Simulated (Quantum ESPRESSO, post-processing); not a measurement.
# AlAs (zinc blende type): gap and tunnelling decay against the lattice constant, part 2 of 2

How does squeezing or stretching AlAs (zinc blende type) change its quality as a tunnel barrier?

Quantum ESPRESSO 7.5; plane-wave DFT, PBE, GBRV ultrasoft pseudopotentials.

So far. Step 6 (Ground state, a = 5.558 Å): The run needed 9 iterations to bring the estimated error under 1e-09 Ry.

**15. Complex bands with pwcond.x, a = 5.902 Å**

Input file a6.cbs.in:

```
&inputcond
  outdir = './out'
  prefixl = 'a6.scf'
  band_file = 'a6.cbs'
  ikind = 0
  ewind = 4.0
  epsproj = 1e-05
  nz1 = 7
  energy0 = 3.5
  denergy = -0.1
/
3
  0.00000000 0.00000000 1.00000000
  0.50000000 0.00000000 1.00000000
  0.50000000 0.50000000 1.00000000
46
```

On the command line:

```bash
$ OMP_NUM_THREADS=1 mpirun -n 4 pwcond.x -in a6.cbs.in > a6.cbs.out
```

Run time: 5.3 min. Hardware: 4 MPI ranks of Intel Xeon at 2.70GHz, shared host; peak memory 0.38 GiB; 21 min of CPU time.

Read from the output:

- peak of the smallest κ at the zone centre: 0.071 Å⁻¹
- energy of the peak at the zone centre: 0.5 eV
- peak of the smallest κ at (1/2, 0): 0.173 Å⁻¹

**16. Ground state, a = 5.988 Å**

Input file a7.scf.in:

```
&control
  prefix = 'a7.scf'
  outdir = './out'
  pseudo_dir = './pseudo'
  calculation = 'scf'
  tprnfor = .true.
/
&system
  ibrav = 0
  nat = 4
  ntyp = 2
  ecutwfc = 40
  ecutrho = 200
  occupations = 'fixed'
  nbnd = 12
/
&electrons
  conv_thr = 1e-09
  mixing_beta = 0.6
  electron_maxstep = 120
/
ATOMIC_SPECIES
  Al  26.9815  al_pbe_v1.uspp.F.UPF
  As  74.9216  as_pbe_v1.uspp.F.UPF
CELL_PARAMETERS angstrom
  4.23415540574505 0.00000000000000 0.00000000000000
  0.00000000000000 4.23415540574505 0.00000000000000
  0.00000000000000 0.00000000000000 5.98800000000000
ATOMIC_POSITIONS crystal
  Al  0.000000000000 0.000000000000 0.000000000000
  As  0.500000000000 0.000000000000 0.250000000000
  Al  0.500000000000 0.500000000000 0.500000000000
  As  0.000000000000 0.500000000000 0.750000000000
K_POINTS automatic
  6 6 6 0 0 0
```

On the command line:

```bash
$ OMP_NUM_THREADS=1 mpirun -n 4 pw.x -nk 4 -in a7.scf.in > a7.scf.out
```

It took 11 s on 4 MPI ranks; peak memory 0.39 GiB.

Read from the output:

| Quantity | Value |
| --- | --- |
| free energy | -1280.0257 eV |
| valence top, on the run's zero | 3.406 eV |
| conduction bottom, on the run's zero | 4.187 eV |
| gap by band count | 0.7804 eV |

**17. Complex band structure, a = 5.988 Å**

a7.cbs.in is the input of step 15 with these lines changed:

```diff
@@ -2,4 +2,4 @@
   outdir = './out'
-  prefixl = 'a6.scf'
-  band_file = 'a6.cbs'
+  prefixl = 'a7.scf'
+  band_file = 'a7.cbs'
   ikind = 0
```

On the command line:

```bash
$ OMP_NUM_THREADS=1 mpirun -n 4 pwcond.x -in a7.cbs.in > a7.cbs.out
```

Wall time 5.4 min (4 MPI ranks); peak memory 0.39 GiB.

Read from the output:

```
peak of the smallest κ at the zone centre : 0.053 Å⁻¹
energy of the peak at the zone centre     : 0.4 eV
peak of the smallest κ at (1/2, 0)        : 0.166 Å⁻¹
```

**18. Ground state, a = 6.074 Å**

a8.scf.in is the input of step 16 with these lines changed:

```diff
@@ -1,3 +1,3 @@
 &control
-  prefix = 'a7.scf'
+  prefix = 'a8.scf'
   outdir = './out'
@@ -25,5 +25,5 @@
 CELL_PARAMETERS angstrom
-  4.23415540574505 0.00000000000000 0.00000000000000
-  0.00000000000000 4.23415540574505 0.00000000000000
-  0.00000000000000 0.00000000000000 5.98800000000000
+  4.29496658892709 0.00000000000000 0.00000000000000
+  0.00000000000000 4.29496658892709 0.00000000000000
+  0.00000000000000 0.00000000000000 6.07400000000000
 ATOMIC_POSITIONS crystal
```

On the command line:

```bash
$ OMP_NUM_THREADS=1 mpirun -n 4 pw.x -nk 4 -in a8.scf.in > a8.scf.out
```

Run time: 11 s. Hardware: 4 MPI ranks; peak memory 0.4 GiB; 43 s of CPU time.

This step gave:

```
free energy                          : -1279.8128 eV
valence top, on the run's zero       : 3.068 eV
conduction bottom, on the run's zero : 3.559 eV
gap by band count                    : 0.4901 eV
```

**19. Complex bands with pwcond.x, a = 6.074 Å**

a8.cbs.in is the input of step 17 with these lines changed:

```diff
@@ -2,4 +2,4 @@
   outdir = './out'
-  prefixl = 'a7.scf'
-  band_file = 'a7.cbs'
+  prefixl = 'a8.scf'
+  band_file = 'a8.cbs'
   ikind = 0
```

On the command line:

```bash
$ OMP_NUM_THREADS=1 mpirun -n 4 pwcond.x -in a8.cbs.in > a8.cbs.out
```

Run time: 5.4 min. Hardware: 4 MPI ranks; peak memory 0.4 GiB.

The run finished, but its numbers are not taken as the system's. The fault: open channels inside the gap, a failure of the reduced basis.

**20. The series side by side**

Energy, gap and decay by lattice constant:

```csv
a (Å),energy over the lowest (eV a cell),gap on the mesh (eV),slowest κ at mid-gap (1/Å),at k across,peak of κ at the zone centre (1/Å)
5.386,0.807,1.13,0.140,the zone centre,0.165
5.472,0.435,1.23,0.137,the zone centre,0.160
5.558,0.187,1.33,0.130,the zone centre,0.146
5.644,0.046,1.41,0.121,the zone centre,0.127
5.730,0.000,1.49,0.107,the zone centre,0.109
5.816,0.034,1.41,0.090,the zone centre,0.090
5.902,0.138,1.09,0.071,the zone centre,0.071
5.988,0.301,0.78,0.053,the zone centre,0.053
6.074,0.514,0.49,-,-,-
```

**21. Worked from the printed numbers**

Through 10 Å of barrier T ∝ exp(−2κd) is exp(−20 × 0.140) = 0.061 at a = 5.386 Å and exp(−20 × 0.053) = 0.35 at 5.988 Å, interfaces aside.

**22. Outcome**

* lattice constant of least energy: 5.734 Å
* at a = 5.386 Å: gap, slowest decay at mid-gap: 1.13 eV, 0.140 1/Å
* at a = 5.472 Å: gap, slowest decay at mid-gap: 1.23 eV, 0.137 1/Å
* at a = 5.558 Å: gap, slowest decay at mid-gap: 1.33 eV, 0.130 1/Å
* at a = 5.644 Å: gap, slowest decay at mid-gap: 1.41 eV, 0.121 1/Å
* at a = 5.730 Å: gap, slowest decay at mid-gap: 1.49 eV, 0.107 1/Å
* at a = 5.816 Å: gap, slowest decay at mid-gap: 1.41 eV, 0.090 1/Å
* at a = 5.902 Å: gap, slowest decay at mid-gap: 1.09 eV, 0.071 1/Å
* at a = 5.988 Å: gap, slowest decay at mid-gap: 0.78 eV, 0.053 1/Å

**Reading.** At a = 5.730 Å, the point nearest the energy minimum, the gap is 1.49 eV and the slowest state decays with κ = 0.107 1/Å at mid-gap (PBE, GBRV ultrasoft). A third-order Birch-Murnaghan fit puts the least energy at a = 5.734 Å. As the lattice grows from 5.39 to 5.99 Å the gap changes direction (1.13 to 0.78 eV) and the slowest decay at mid-gap falls (0.140 to 0.053 1/Å). Of the three points across the current, the slowest decay belongs to the zone centre throughout. In a two-band model κ at mid-gap is 0.5123 √(m* E_g/4) with m* in electron masses; the values here ask for m* of 0.05 to 0.27, while κ/E_g runs from 0.064 to 0.125 1/(Å eV). κ at mid-gap is interpolated between grid points. Where the gap is indirect this mass is a fitting number, not a band mass. 1 of the lattice constants gave no usable decay constant. The strain is hydrostatic. Only three points across the current were solved, and the gap is that of the SCF mesh. A semilocal gap is too small, and so are decay constants deep inside it. Spin-orbit coupling is left out; depending on the atoms that carry the levels of interest, it can split and shift them by tens to hundreds of meV.

[Logs are printed without paths, hosts, clocks, repeated set-up lines and the standing remarks that a program may print on its own settings, such as how far it seeks lower states.]

[Hosts, paths, dates, database ids (printed as entryN), source tags and the programs' standing remarks are cut or masked in the printed files.]

[Maps of the electrostatic potential energy from the unnamed code leave out the sawtooth potential of an applied field or a dipole correction, so their vacuum need not be flat; planar profiles and work functions include it.]
